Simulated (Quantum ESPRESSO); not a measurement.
# Simulated XPS, UPS and emission spectra of MnO2, part 4 of 28

What would valence photoemission of MnO2 look like, and what sets its shape?

Quantum ESPRESSO 7.5; DFT, PBE, plane waves, ultrasoft GBRV pseudopotentials, scalar-relativistic (the session's first sound run).

So far, absolute magnetization (μB): step 2 (the base run: self-consistent run) 6.19.

## 4. Projected DOS and spectra (continued)

The intensity has structure finer than the step of the table below, so its rows give means over 1 eV, whole bins alone (the curve runs from -21.7 to 1.38 eV). Peaks (eV: height): Mn L-alpha -2.1: 99.9; O K -4.0: 99.8, -1.5: 93.6; O K, E along x -6.4: 78.7, -4.0: 92.8, -1.5: 116; O K, E along y -6.4: 78.7, -4.0: 92.8, -1.5: 116; O K, E along z -5.3: 110, -3.9: 115.

Shapes are the site's partial DOS without matrix elements, which overweights lines from ligand s bands. Intensity against emission energy less the core level's binding energy, zero at the Fermi level; means over each step; values in % of the unpolarised maximum:

```
emission energy less the core level's binding energy (eV)  Mn L-alpha    O K  O K, E along x  O K, E along y  O K, E along z
                                                      -21       0.643  0.147           0.150           0.150           0.139
                                                      -20        1.36  0.229           0.246           0.246           0.194
                                                      -19        4.05  0.413           0.462           0.462           0.315
                                                      -18        8.12  0.421           0.462           0.462           0.340
                                                      -17        3.51  0.282           0.293           0.293           0.262
                                                      -16        1.27  0.276           0.276           0.276           0.276
                                                      -15       0.821  0.319           0.316           0.316           0.325
                                                      -14       0.733  0.391           0.386           0.386           0.400
                                                      -13       0.783  0.498           0.492           0.492           0.509
                                                      -12       0.944  0.665           0.659           0.659           0.675
                                                      -11        1.26  0.944           0.943           0.943           0.945
                                                      -10        1.88   1.48            1.50            1.50            1.44
                                                       -9        3.48   2.85            3.01            3.01            2.52
                                                       -8        11.4   10.8            12.9            12.9            6.49
                                                       -7        41.2   49.2            53.5            53.5            40.4
                                                       -6        67.4   79.8            69.5            69.5             100
                                                       -5        62.4   75.1            62.7            62.7             100
                                                       -4        72.2   92.9            85.8            85.8             107
                                                       -3        77.9   73.0            67.9            67.9            83.3
                                                       -2        92.3   74.9            85.5            85.5            53.6
                                                       -1        56.9   60.3            79.1            79.1            22.6
                                                        0        29.5   21.7            30.8            30.8            3.35
```

Window up to 12.0 eV. Shell moments, by row:

```
element  shell  occupied states an atom  centre of occupied part (eV)  rms width of occupied part (eV)  centre up to the window's top (eV)  rms width up to the window's top (eV)
     Mn     4s                    0.401                        -11.72                            6.858                              -5.201                                  11.44
     Mn     4p                    1.007                        -12.29                             6.92                              -1.905                                  12.62
     Mn     3d                    5.094                        -4.181                            3.343                              -1.188                                  3.973
      O     2s                    1.582                         -17.7                             2.72                              -14.16                                  9.242
      O     2p                    4.646                        -3.934                            2.047                              -2.671                                  3.463
```

Recipe: projected DOS times atomic cross section and asymmetry factor (linear light, 30° from the polarisation), occupied states only, Fermi edge at 77 K, a Lorentzian width of 0.2 eV growing by 0.05 eV per eV of binding energy, and a resolution of 0.6 eV. Curves are cut 10 eV under the photon energy, above any shell that the free atom's threshold puts out of reach, or at the lower edge of the window: 11.2 eV at 21.2 eV, 21.7 eV at 150 eV, 21.7 eV at 1486.7 eV and 21.7 eV at 8047.8 eV. Matrix elements of the solid and inelastic losses aren't modelled, nor non-dipole terms, which matter above 3 keV.

How the area divides among the shells (%):

```
shell  21.2 eV  150 eV  1486.7 eV  8047.8 eV
Mn 4s      0.1     0.2        2.7       10.2
Mn 3d     12.0    49.3       22.0        2.9
 O 2s      0.0    18.8       66.2       84.2
 O 2p     87.8    31.5        7.7        1.5
```

The DOS is smeared over a finite mesh, so a small value at the Fermi level depends on both. At the Fermi level the DOS is 0.54 states/eV a cell, and on the broadened curves O 2p holds 51 % of the total there.

## 5. The base run: bands

The bands are solved at chosen points on the fixed potential.

bands.in

```
&control
  calculation = 'bands'
  prefix = 'pes'
  outdir = './tmp'
  pseudo_dir = './pp'
  verbosity = 'high'
/
&system
  ibrav = 0
  nat = 6
  ntyp = 2
  ecutwfc = 40.0
  ecutrho = 200.0
  occupations = 'smearing'
  nbnd = 45
  smearing = 'fd'
  degauss = 0.00147
  nspin = 2
  starting_magnetization(1) = 0.267
/
&electrons
  conv_thr = 3.6e-08
  mixing_beta = 0.3
  electron_maxstep = 120
  diago_full_acc = .true.
/
ATOMIC_SPECIES
Mn 54.9380 mn_pbe_v1.5.uspp.F.UPF
O 15.9990 o_pbe_v1.2.uspp.F.UPF
CELL_PARAMETERS angstrom
 4.398300000 0.000000000 0.000000000
 0.000000000 4.398300000 0.000000000
 0.000000000 0.000000000 2.873000000
ATOMIC_POSITIONS crystal
Mn 0.500000000 0.500000000 0.500000000
Mn 0.000000000 0.000000000 0.000000000
O 0.805150000 0.194850000 0.500000000
O 0.694850000 0.694850000 0.000000000
O 0.194850000 0.805150000 0.500000000
O 0.305150000 0.305150000 0.000000000
K_POINTS crystal
93
 0.00000000 0.00000000 0.00000000 1
 0.00000000 0.05000000 0.00000000 1
 0.00000000 0.10000000 0.00000000 1
 0.00000000 0.15000000 0.00000000 1
 0.00000000 0.20000000 0.00000000 1
 0.00000000 0.25000000 0.00000000 1
 ! [... 85 more points ...]
 0.50000000 0.50000000 0.45000000 1
 0.50000000 0.50000000 0.50000000 1
```

Command:

```sh
$ OMP_NUM_THREADS=1 mpirun -n 4 pw.x -nk 4 -in bands.in > bands.out
```

The program printed:

```text
[banner, memory and clock lines left out]
Program PWSCF v.7.5 starts

          URL

     Atomic positions and unit cell read from directory:
     ./tmp/pes.save/

     Message from routine setup:
     using ibrav=0 with symmetry is DISCOURAGED, use correct ibrav instead

     G-vector sticks info

     bravais-lattice index     =            0
     lattice parameter (alat)  =       8.3116  a.u.
     unit-cell volume          =     375.0610 (a.u.)^3
     number of atoms/cell      =            6
     number of atomic types    =            2
     number of electrons       =        54.00
     number of Kohn-Sham states=           45
     kinetic-energy cutoff     =      40.0000  Ry
     charge density cutoff     =     200.0000  Ry
     Exchange-correlation= SLA  PW   PBE  PBE
                           (   1   4   3   4   0   0   0)

     celldm(1)=   8.311582  celldm(2)=   0.000000  celldm(3)=   0.000000
     celldm(4)=   0.000000  celldm(5)=   0.000000  celldm(6)=   0.000000

     crystal axes: (cart. coord. in units of alat)
               a(1) = (   1.000000   0.000000   0.000000 )
               a(2) = (   0.000000   1.000000   0.000000 )
               a(3) = (   0.000000   0.000000   0.653207 )

     reciprocal axes: (cart. coord. in units 2 pi/alat)
               b(1) = (  1.000000  0.000000  0.000000 )
               b(2) = (  0.000000  1.000000  0.000000 )
               b(3) = (  0.000000  0.000000  1.530908 )

     PseudoPot. # 1 for Mn read from file:
     ./pp/mn_pbe_v1.5.uspp.F.UPF
     Pseudo is Ultrasoft + core correction, Zval = 15.0
     Generated by new atomic code, or converted to UPF format
     Using radial grid of  859 points,  6 beta functions with:
                l(1) =   0
                l(2) =   0
                l(3) =   1
                l(4) =   1
                l(5) =   2
                l(6) =   2
     Q(r) pseudized with  8 coefficients,  rinner =    0.950   0.950   0.950
                                                       0.950   0.950

     PseudoPot. # 2 for O  read from file:
     ./pp/o_pbe_v1.2.uspp.F.UPF
     Pseudo is Ultrasoft + core correction, Zval =  6.0
     Generated by new atomic code, or converted to UPF format
     Using radial grid of  737 points,  5 beta functions with:
                l(1) =   0
                l(2) =   0
                l(3) =   1
                l(4) =   1
                l(5) =   2
     Q(r) pseudized with  8 coefficients,  rinner =    0.900   0.900   0.900
                                                       0.900   0.900

     atomic species   valence    mass     pseudopotential
     Mn               15.00    54.93800     Mn( 1.00)
     O                 6.00    15.99900     O ( 1.00)

     Starting magnetic structure
     atomic species   magnetization
     Mn              0.267
     O               0.000

     16 Sym. Ops., with inversion, found ( 8 have fractional translation)

                                    s                        frac. trans.

      isym =  1     identity

 cryst.   s( 1) = (     1          0          0      )
                  (     0          1          0      )
                  (     0          0          1      )

 cart.    s( 1) = (  1.0000000  0.0000000  0.0000000 )
                  (  0.0000000  1.0000000  0.0000000 )
                  (  0.0000000  0.0000000  1.0000000 )

      isym =  2     180 deg rotation - cart. axis [0,0,1]

 cryst.   s( 2) = (    -1          0          0      )
                  (     0         -1          0      )
                  (     0          0          1      )

 cart.    s( 2) = ( -1.0000000  0.0000000  0.0000000 )
                  (  0.0000000 -1.0000000  0.0000000 )
                  (  0.0000000  0.0000000  1.0000000 )

      isym =  3     180 deg rotation - cart. axis [0,1,0]

 cryst.   s( 3) = (    -1          0          0      )    f =(  0.5000000 )
                  (     0          1          0      )       (  0.5000000 )
                  (     0          0         -1      )       (  0.5000000 )

 cart.    s( 3) = ( -1.0000000  0.0000000  0.0000000 )    f =(  0.5000000 )
                  (  0.0000000  1.0000000  0.0000000 )       (  0.5000000 )
                  (  0.0000000  0.0000000 -1.0000000 )       (  0.3266035 )

      isym =  4     180 deg rotation - cart. axis [1,0,0]

 cryst.   s( 4) = (     1          0          0      )    f =(  0.5000000 )
                  (     0         -1          0      )       (  0.5000000 )
                  (     0          0         -1      )       (  0.5000000 )

 cart.    s( 4) = (  1.0000000  0.0000000  0.0000000 )    f =(  0.5000000 )
                  (  0.0000000 -1.0000000  0.0000000 )       (  0.5000000 )
                  (  0.0000000  0.0000000 -1.0000000 )       (  0.3266035 )

      isym =  5     180 deg rotation - cart. axis [1,1,0]

 cryst.   s( 5) = (     0          1          0      )
                  (     1          0          0      )
                  (     0          0         -1      )

 cart.    s( 5) = (  0.0000000  1.0000000  0.0000000 )
                  (  1.0000000  0.0000000  0.0000000 )
                  (  0.0000000  0.0000000 -1.0000000 )

      isym =  6     180 deg rotation - cart. axis [1,-1,0]

 cryst.   s( 6) = (     0         -1          0      )
                  (    -1          0          0      )
                  (     0          0         -1      )

 cart.    s( 6) = (  0.0000000 -1.0000000  0.0000000 )
                  ( -1.0000000  0.0000000  0.0000000 )
                  (  0.0000000  0.0000000 -1.0000000 )

      isym =  7      90 deg rotation - cart. axis [0,0,-1]

 cryst.   s( 7) = (     0         -1          0      )    f =(  0.5000000 )
                  (     1          0          0      )       (  0.5000000 )
                  (     0          0          1      )       (  0.5000000 )

 cart.    s( 7) = (  0.0000000  1.0000000  0.0000000 )    f =(  0.5000000 )
                  ( -1.0000000  0.0000000  0.0000000 )       (  0.5000000 )
                  (  0.0000000  0.0000000  1.0000000 )       (  0.3266035 )

      isym =  8      90 deg rotation - cart. axis [0,0,1]

 cryst.   s( 8) = (     0          1          0      )    f =(  0.5000000 )
                  (    -1          0          0      )       (  0.5000000 )
                  (     0          0          1      )       (  0.5000000 )

 cart.    s( 8) = (  0.0000000 -1.0000000  0.0000000 )    f =(  0.5000000 )
                  (  1.0000000  0.0000000  0.0000000 )       (  0.5000000 )
                  (  0.0000000  0.0000000  1.0000000 )       (  0.3266035 )

      isym =  9     inversion

 cryst.   s( 9) = (    -1          0          0      )
[...]
k(   91) = (   0.5000000   0.5000000   0.4000000), wk =   0.0107527
        k(   92) = (   0.5000000   0.5000000   0.4500000), wk =   0.0107527
        k(   93) = (   0.5000000   0.5000000   0.5000000), wk =   0.0107527

     Dense  grid:    17973 G-vectors     FFT dimensions: (  40,  40,  30)

     Smooth grid:    12801 G-vectors     FFT dimensions: (  36,  36,  24)

     Dynamical RAM for                 wfc:       1.10 MB

     Dynamical RAM for     wfc (w. buffer):       1.10 MB

     Dynamical RAM for           str. fact:       0.55 MB

     Dynamical RAM for           local pot:       0.00 MB

     Dynamical RAM for          nlocal pot:       2.15 MB

     Dynamical RAM for                qrad:       2.27 MB

     Dynamical RAM for          rho,v,vnew:       3.84 MB

     Dynamical RAM for           G-vectors:       1.13 MB

     Dynamical RAM for          h,s,v(r/c):       0.37 MB

     Dynamical RAM for          <psi|beta>:       0.06 MB

     Dynamical RAM for                 psi:       2.20 MB

     Dynamical RAM for                hpsi:       2.20 MB

     Dynamical RAM for                spsi:       2.20 MB

     Dynamical RAM for      wfcinit/wfcrot:       2.25 MB

     Dynamical RAM for           addusdens:      13.51 MB

     Check: negative core charge=   -0.000050
     Generating pointlists ...
     new r_m :   0.1763 (alat units)  1.4651 (a.u.) for type    1
     new r_m :   0.1763 (alat units)  1.4651 (a.u.) for type    2

     The potential is recalculated from file :
     ./tmp/pes.save/charge-density

     Starting wfcs are   42 randomized atomic wfcs +    3 random wfcs

     Band Structure Calculation
     Davidson diagonalization with overlap

     Computing kpt #:     1  of    47 on this pool

     Computing kpt #:     2  of    47 on this pool

     Computing kpt #:     3  of    47 on this pool

     Computing kpt #:     4  of    47 on this pool

     Computing kpt #:     5  of    47 on this pool

     Computing kpt #:     6  of    47 on this pool

     Computing kpt #:     7  of    47 on this pool

     Computing kpt #:     8  of    47 on this pool

     Computing kpt #:     9  of    47 on this pool

     Computing kpt #:    10  of    47 on this pool

     Computing kpt #:    11  of    47 on this pool

     Computing kpt #:    12  of    47 on this pool

     Computing kpt #:    13  of    47 on this pool

     Computing kpt #:    14  of    47 on this pool

     Computing kpt #:    15  of    47 on this pool

     Computing kpt #:    16  of    47 on this pool

[...]
Computing kpt #:    40  of    47 on this pool

     Computing kpt #:    41  of    47 on this pool

     Computing kpt #:    42  of    47 on this pool

     Computing kpt #:    43  of    47 on this pool

     Computing kpt #:    44  of    47 on this pool

     Computing kpt #:    45  of    47 on this pool

     Computing kpt #:    46  of    47 on this pool

     Computing kpt #:    47  of    47 on this pool

     ethr =  6.67E-11,  avg # of iterations = 26.8

     End of band structure calculation

 ------ SPIN UP ------------

          k = 0.0000 0.0000 0.0000 (  1583 PWs)   bands (ev):

   -71.1953 -71.1927 -39.9339 -39.9252 -39.8758 -39.8758 -39.7909 -39.7909
    -9.1991  -7.3433  -6.9250  -6.9250   2.7620   3.4137   4.0719   4.9117
     4.9117   6.7285   6.7285   7.2809   8.0398   8.1826   8.3102   8.3102
     8.4911   9.1260   9.5916   9.5916  10.1429  10.6605  10.7363  13.5812
    13.5812  14.3106  18.5037  21.8314  21.8314  24.3250  25.5791  25.9975
    28.4264  29.4465  29.4465  29.5840  30.7173

          k = 0.0000 0.0500 0.0000 (  1597 PWs)   bands (ev):

   -71.1953 -71.1927 -39.9339 -39.9253 -39.8758 -39.8758 -39.7909 -39.7909
    -9.1893  -7.3537  -6.9295  -6.9258   2.7813   3.4221   4.0885   4.9131
     4.9142   6.6933   6.7126   7.2650   8.0463   8.1786   8.2730   8.3379
     8.4908   9.1558   9.5581   9.5828  10.1344  10.7210  10.7318  13.5738
    13.5767  14.2995  18.5400  21.8341  21.8434  24.3236  25.5743  26.0146
    28.4140  29.4282  29.4555  29.6118  30.7392

          k = 0.0000 0.1000 0.0000 (  1601 PWs)   bands (ev):

   -71.1953 -71.1927 -39.9337 -39.9254 -39.8756 -39.8756 -39.7911 -39.7911
    -9.1600  -7.3860  -6.9412  -6.9281   2.8377   3.4468   4.1387   4.9171
     4.9213   6.5974   6.6653   7.2235   8.0099   8.1763   8.2120   8.4147
     8.4910   9.2300   9.4801   9.5597  10.1102  10.7055  10.8919  13.5526
    13.5635  14.2658  18.6465  21.8399  21.8806  24.3176  25.5629  26.0640
    28.3788  29.3775  29.4758  29.6945  30.8049

          k = 0.0000 0.1500 0.0000 (  1603 PWs)   bands (ev):

   -71.1952 -71.1928 -39.9334 -39.9257 -39.8754 -39.8754 -39.7914 -39.7913
[...]
28.3255  29.3062  29.4864  29.8301  30.9134

          k = 0.0000 0.2000 0.0000 (  1599 PWs)   bands (ev):

[...]
28.2602  29.2337  29.4511  30.0155  31.0630

          k = 0.0000 0.2500 0.0000 (  1595 PWs)   bands (ev):

[...]
28.1881  29.1846  29.3287  30.2467  31.2510

          k = 0.0000 0.3000 0.0000 (  1619 PWs)   bands (ev):

[...]
28.1134  29.1013  29.1854  30.5192  31.4735

          k = 0.0000 0.3500 0.0000 (  1611 PWs)   bands (ev):

[...]
28.0421  28.7971  29.2582  30.8290  31.3288

          k = 0.0000 0.4000 0.0000 (  1616 PWs)   bands (ev):

[...]
27.9879  28.4769  29.4151  30.8324  31.1713

          k = 0.0000 0.4500 0.0000 (  1620 PWs)   bands (ev):

[...]
27.9749  28.2076  29.6581  30.3777  31.5418

          k = 0.0000 0.5000 0.0000 (  1628 PWs)   bands (ev):

[...]
28.0380  28.0380  29.9820  29.9820  31.9355

          k = 0.0500 0.5000 0.0000 (  1630 PWs)   bands (ev):

[...]
28.0299  28.0299  30.0139  30.0139  31.9373

          k = 0.1000 0.5000 0.0000 (  1616 PWs)   bands (ev):

[...]
28.0062  28.0062  30.0994  30.0994  31.9430

          k = 0.1500 0.5000 0.0000 (  1612 PWs)   bands (ev):

[...]
27.9698  27.9698  30.2108  30.2108  31.9527

          k = 0.2000 0.5000 0.0000 (  1620 PWs)   bands (ev):

[...]
27.9261  27.9261  30.3094  30.3094  31.9664

          k = 0.2500 0.5000 0.0000 (  1618 PWs)   bands (ev):

[...]
27.8825  27.8825  30.3541  30.3541  31.9833

[...]
26.7724  26.7724  27.7364  27.7364  28.7303

          k = 0.0000 0.3000 0.7655 (  1602 PWs)   bands (ev):

[...]
26.8152  26.8152  27.6455  27.6455  28.5509

          k = 0.0000 0.3500 0.7655 (  1592 PWs)   bands (ev):

[...]
26.8653  26.8653  27.5310  27.5310  28.3621

          k = 0.0000 0.4000 0.7655 (  1584 PWs)   bands (ev):

[...]
26.9216  26.9216  27.4160  27.4160  28.1760

          k = 0.0000 0.4500 0.7655 (  1584 PWs)   bands (ev):

[...]
27.0025  27.0025  27.3180  27.3180  28.0243

          k = 0.0000 0.5000 0.7655 (  1592 PWs)   bands (ev):

[...]
27.0668  27.0668  27.2680  27.2680  27.9617

          k = 0.0500 0.5000 0.7655 (  1572 PWs)   bands (ev):

[...]
27.0898  27.0898  27.3110  27.3110  28.0655

          k = 0.1000 0.5000 0.7655 (  1592 PWs)   bands (ev):

[...]
5.5984   5.5984   6.4812   6.4812   7.0162   7.0162   8.1266   8.1266
     8.6867   8.6867   8.9090   8.9090  10.7733  10.7733  11.1484  11.1484
    14.0301  14.0301  23.0828  23.0828  24.7197  24.7197  26.6701  26.6701
    27.0274  27.0274  27.4877  27.4877  28.3017

          k = 0.1500 0.5000 0.7655 (  1596 PWs)   bands (ev):

   -71.1851 -71.1851 -40.0389 -40.0389 -39.8567 -39.8567 -39.7848 -39.7848
    -7.4015  -7.4015  -7.2628  -7.2628   3.7630   3.7630   4.7049   4.7049
     5.5482   5.5482   6.3944   6.3944   7.1349   7.1349   8.1764   8.1764
     8.6885   8.6885   8.9780   8.9780  10.7281  10.7281  11.2529  11.2529
    13.9496  13.9496  22.9975  22.9975  24.6106  24.6106  26.4690  26.4690
[... further rows ...]
```

The job ended after 31 s (4 MPI ranks of Arm Neoverse V2, shared host).

(Part 4 of 28 ends here.)

[Logs are printed without paths, hosts, clocks, repeated set-up lines and the standing remarks that a program may print on its own settings, such as how far it seeks lower states.]

[Hosts, paths, dates, database ids (printed as entryN), source tags and the programs' standing remarks are cut or masked in the printed files.]

[Maps of the electrostatic potential energy from the unnamed code leave out the sawtooth potential of an applied field or a dipole correction, so their vacuum need not be flat; work functions include it.]

[Peak lists hold at most the 14 tallest peaks of each spectrum; further lines can be left out.]
